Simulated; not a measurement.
# SrMoO3 (Pm-3m): how robust is the cRPA U?, part 2 of 2

Aim: hold the target of a cRPA run on SrMoO3 (Pm-3m) and move one thing at a time.

Constrained RPA on LDA, plane waves, PAW.

So far. Step 4 (Changed: 2×2×2 mesh): On the Mo t2g shell, screening brings the on-site interaction from 12.5 eV down to U = 3.30 eV.

**6. Changed: accuracy high**

Input file input.yaml:

```yaml
crystal:
  lattice:
    - [0.0, -3.976, 0.0]
    - [0.0, 0.0, 3.976]
    - [-3.976, 0.0, 0.0]
  atoms:
    - { symbol: Sr, position: [0.0, 0.0, 0.0] }
    - { symbol: Mo, position: [0.5, 0.5, 0.5] }
    - { symbol: O, position: [0.5, 0.5, 0.0] }
    - { symbol: O, position: [0.5, 0.0, 0.5] }
    - { symbol: O, position: [0.0, 0.5, 0.5] }
kpoints:
  mp_grid: { grid: [8, 8, 8] }
hamiltonian:
  xc: lda
scf:
  occupations: { method: gaussian, width: 0.08 }
  n_extra_bands: 19
  max_iter: 150
  lower_state_search: "off"
output:
  crpa:
    kmesh: [4, 4, 4]
    target_bands: [v1, c2]
    projections: [{ species: Mo, l: d, shell: 4, orbitals: [dxz, dyz, dxy] }]
    accuracy: high
```

Started as:

```console
dft run input.yaml --threads 16 --pin off --max-ram 36864MiB --backend cpu --events-out ev --progress --plain --runs-dir out
```

Numbers of over 12 decimals in the logs are rounded to 6 here.

The program printed:

```text
[...]
Crystal: 5 atoms, lattice volume = 62.855 Å³
Basis set: ecut = 420 eV, 1237 PW (Γ)
Bands: 40, of which v1, the nominal top of the filled ones, is band 21 counted from 1 (20 counted from 0)
Symmetry: 48 space group operations
[...]
k-points: 35 of 512
[...]
k-point 34: bands = [... 17 lower, 10.0929, 10.0929, 10.0929, 15.2566, 15.2566, 15.2566, 16.8687, 16.8687, ... 15 higher]
[...]
χ-basis size per q: N_G = 208..251
[...]
Site 1, 4D, 3 of 5 d orbitals (Wannier functions 1, 2, 3; wannier90's mr 2, 3, 5):
      screened: U = 2.9861 eV, U' = 2.3779 eV, J = 0.2914 eV
      screened, to within: U = 2.8e-4 eV, U' = 2.8e-4 eV, J = 3.8e-5 eV
      bare: V = 11.6302 eV, V' = 10.7254 eV, J = 0.4057 eV
[...]
[key lines of the parts left out:]
SCF converged after 6 iterations
Free energy (F): -9958.170798 eV
Fermi energy:    13.462629 eV
```

Wall time 12 s (16 threads of Intel Xeon 6975P-C (Granite Rapids), shared host); peak memory 0.91 GiB; 2.3 min of CPU time.

This step gave:

```
U                                                 : 2.986 eV
U prime (inter-orbital)                           : 2.378 eV
J                                                 : 0.2914 eV
bare V                                            : 11.63 eV
bare J                                            : 0.4057 eV
stated bound on U                                 : 2.70e-4 eV
U over bare V                                     : 0.2568
electrons in the window                           : 2.000
head of the constrained inverse dielectric matrix : 0.1939
least eigenvalue of the projection's overlap      : 0.5944
target functions                                  : 3
bands in the sums                                 : 46
width of the target bands                         : 3.771 eV
weight of the projected orbitals in the window    : 0.7208
```

On the Mo t2g shell, screening brings the on-site interaction from 11.6 eV down to U = 2.99 eV.

**7. Changed: one k-point**

Changes to input.yaml since step 6:

```diff
@@ -22,5 +22,4 @@
   crpa:
-    kmesh: [4, 4, 4]
+    kmesh: [1, 1, 1]
     target_bands: [v1, c2]
     projections: [{ species: Mo, l: d, shell: 4, orbitals: [dxz, dyz, dxy] }]
-    accuracy: high
```

The program printed:

```text
[...]
Crystal: 5 atoms, lattice volume = 62.855 Å³
Basis set: ecut = 420 eV, 1237 PW (Γ)
Bands: 40, of which v1, the nominal top of the filled ones, is band 21 counted from 1 (20 counted from 0)
Symmetry: 48 space group operations
[...]
k-points: 35 of 512
[...]
k-point 34: bands = [... 17 lower, 10.0929, 10.0929, 10.0929, 15.2566, 15.2566, 15.2566, 16.8687, 16.8687, ... 15 higher]
[...]
χ-basis size per q: N_G = 251..251
[...]
Site 1, 4D, 3 of 5 d orbitals (Wannier functions 1, 2, 3; wannier90's mr 2, 3, 5):
      screened: U = 2.7272 eV, U' = 1.9003 eV, J = 0.4170 eV
      screened, to within: U = 8.1e-3 eV, U' = 8.1e-3 eV, J = 8.3e-4 eV
      bare: V = 14.6700 eV, V' = 13.5982 eV, J = 0.5510 eV
[...]
[key lines of the parts left out:]
SCF converged after 6 iterations
Free energy (F): -9958.170798 eV
Fermi energy:    13.462629 eV
```

Elapsed: 1.1 s, on 16 threads; peak memory 0.56 GiB.

The run ended normally, though the input holds a fault or crude settings.

The fault put into this input: one k-point. It printed U = 2.73 eV, which is no property of the model meant.

**8. Changed: potentials**

This step: constrained RPA on LDA, plane waves, norm-conserving pseudopotentials.

Changes to input.yaml since step 7:

```diff
@@ -15,2 +15,3 @@
   xc: lda
+  pseudopotentials: { kind: nc }
 scf:
@@ -22,3 +23,3 @@
   crpa:
-    kmesh: [1, 1, 1]
+    kmesh: [4, 4, 4]
     target_bands: [v1, c2]
```

The program printed:

```text
[...]
Crystal: 5 atoms, lattice volume = 62.855 Å³
Basis set: ecut = 1142.878222 eV, 5497 PW (Γ)
Bands: 40, of which v1, the nominal top of the filled ones, is band 21 counted from 1 (20 counted from 0)
Symmetry: 48 space group operations
[...]
k-points: 35 of 512
[...]
k-point 34: bands = [... 17 lower, 10.2063, 10.2063, 10.2063, 15.3732, 15.3732, 15.3732, 17.0049, 17.0049, ... 15 higher]
[...]
χ-basis size per q: N_G = 208..251
[...]
Site 1, 4D, 3 of 5 d orbitals (Wannier functions 1, 2, 3; wannier90's mr 2, 3, 5):
      screened: U = 2.9950 eV, U' = 2.3884 eV, J = 0.2909 eV
      screened, to within: U = 4.4e-3 eV, U' = 4.4e-3 eV, J = 7.2e-4 eV
      bare: V = 11.6423 eV, V' = 10.7379 eV, J = 0.4059 eV
[...]
[key lines of the parts left out:]
SCF converged after 9 iterations
Free energy (F): -4201.282730 eV
Fermi energy:    13.580387 eV
```

Elapsed: 28 s, on 16 threads; peak memory 1.6 GiB; 5.7 min of CPU time.

This step gave:

```yaml
u: 2.995 eV
u_prime_inter_orbital: 2.388 eV
j: 0.2909 eV
bare_v: 11.64 eV
bare_j: 0.4059 eV
stated_bound_on_u: 0.004384 eV
u_over_bare_v: 0.2573
electrons_in_the_window: 2.000
head_of_the_constrained_inverse_dielectric_matrix: 0.1948
least_eigenvalue_of_the_projection_s_overlap: 0.5962
target_functions: 3
bands_in_the_sums: 46
width_of_the_target_bands: 3.774 eV
weight_of_the_projected_orbitals_in_the_window: 0.7211
```

On the Mo t2g shell, screening brings the on-site interaction from 11.6 eV down to U = 3.00 eV.

**9. Side by side**

Times are wall times on 16 threads of Intel Xeon 6975P-C (Granite Rapids), shared host, good to a factor of about two.

```tsv
run	bare V (eV)	U (eV)	J (eV)	bound on U (eV)	width (eV)	time
target window	11.63	2.985	0.291	0.0036	3.77	6.5 s
6×6×6 mesh	11.56	3.014	0.290	0.0036	3.77	33 s
2×2×2 mesh	12.46	3.305	0.318	0.0040	3.77	2.4 s
accuracy high	11.63	2.986	0.291	0.0003	3.77	12 s
potentials	11.64	2.995	0.291	0.0044	3.77	28 s
```

**10. Results**

```json
{
 "target window": "U 2.99 eV, J 0.29 eV",
 "6×6×6 mesh": "U 3.01 eV, J 0.29 eV",
 "2×2×2 mesh": "U 3.30 eV, J 0.32 eV",
 "accuracy high": "U 2.99 eV, J 0.29 eV",
 "potentials": "U 3.00 eV, J 0.29 eV"
}
```

What this shows: 6×6×6 mesh moves U by +0.03 eV at 5.0 times the time. 2×2×2 mesh moves U by +0.32 eV at 0.36 times the time. Accuracy high moves U by +0.001 eV (within the solver's bounds, for the mean over orbitals). Potentials moves U by +0.01 eV at 4.3 times the time. The printed bound covers the solver alone, not the mesh. The parent state is non-magnetic and the interaction static (zero frequency); U depends on the window and the orbitals, so it belongs to this model alone.

[Paths, hosts, dates, memory and timing lines, banners, echoed tables and standing remarks are left out of the program output.]

[Logs are printed without paths, hosts, clocks, repeated set-up lines and the standing remarks that a program may print on its own settings, such as how far it seeks lower states.]

[Runs of the session that timed out or met a known fault of the program may be left out.]

[Hosts, paths, dates, database ids (printed as entryN), source tags and the programs' standing remarks are cut or masked in the printed files.]
